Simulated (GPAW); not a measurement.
## Mo chain with two Se atoms in line: current against bias, fitted and tested on a withheld row

System: Mo chain with two Se atoms in line, 14 Mo and 2 Se in the cell. Cell as run: a = 9.000, b = 9.000, c = 36.030 Å, angles 90.0, 90.0, 90.0°, 16 atoms. From the study “A Mo chain with two Se atoms in line: transmission at several levels”.

Method: GPAW LCAO, PAW setups; Landauer transmission from Green's functions with principal layers (ASE), zero bias; GPAW LCAO, PAW setups; Landauer transmission from Green's functions with principal layers (ASE), zero bias (GPAW 26.7.0). Settings shared by all rows: DZP basis, PBE, grid spacing 0.2 Å, smearing width 0.1 eV, energies (-2, 2, 0.05) eV, broadening 0.0001 eV, 1×1×2 SCF mesh, 10 k-points along the leads, period 11.25 Å, temperature 300 K. The geometry was built from estimated bond lengths and not relaxed, so the numbers describe this model structure. The run had no spin polarisation, so a magnetic state, which chains and small molecules with open shells often have, wasn't tested. The currents use the zero-bias T(E) throughout, which holds only while the bias is small against the distance to the nearest feature.

Current through one cell, from the zero-bias transmission. not self-consistent under bias; the bias window is split evenly.

The table, with one value held back:

```csv
bias (V),current (μA)
0.1,14.9
0.2,29.7
0.5,74.0
1,146.4
1.5,?
2,287.1
```

Choose a law, fit it, and give the withheld current (bias = 1.5 V).

**Law.** With a transmission fixed at zero bias and a window split evenly, the current is odd in the bias: the first term is the conductance and the next ones follow the change of the transmission across the window. In symbols, I = c1 V + c3 V³ + c5 V⁵, with current in μA.

**Fit.** Least squares on 5 rows gives c1 = 148.634, c3 = -2.5567 and c5 = 0.32142.

```csv
bias (V),computed,fit,computed − fit
0.1,14.9,14.86,0.04
0.2,29.7,29.71,-0.01
0.5,74.0,74.01,-0.01
1,146.4,146.40,0.00
2,287.1,287.10,0.00
```

In this fit the linear term is a conductance of 1.92 G₀ (G₀ = 77.48 μS).

**Prediction.** At bias = 1.5 V the law predicts 216.76 μA. The computed value is 217.0 μA, 0.24 above the prediction (0.1 % of it). The row lies between fitted rows, so this is an interpolation. The miss is 13 times the rms residual of the fit, 0.02.

The run (GPAW, transmission, PBE, LCAO, Mo7Se, 16 atoms, k-mesh 1×1×2, basis dzp, transverse mesh 1×1) took 3.2 min on 1 thread of Arm Neoverse V2, shared host.

[Logs are printed without paths, hosts, clocks, repeated set-up lines and the standing remarks that a program may print on its own settings, such as how far it seeks lower states.]

[Hosts, paths, dates, database ids (printed as entryN), source tags and the programs' standing remarks are cut or masked in the printed files.]
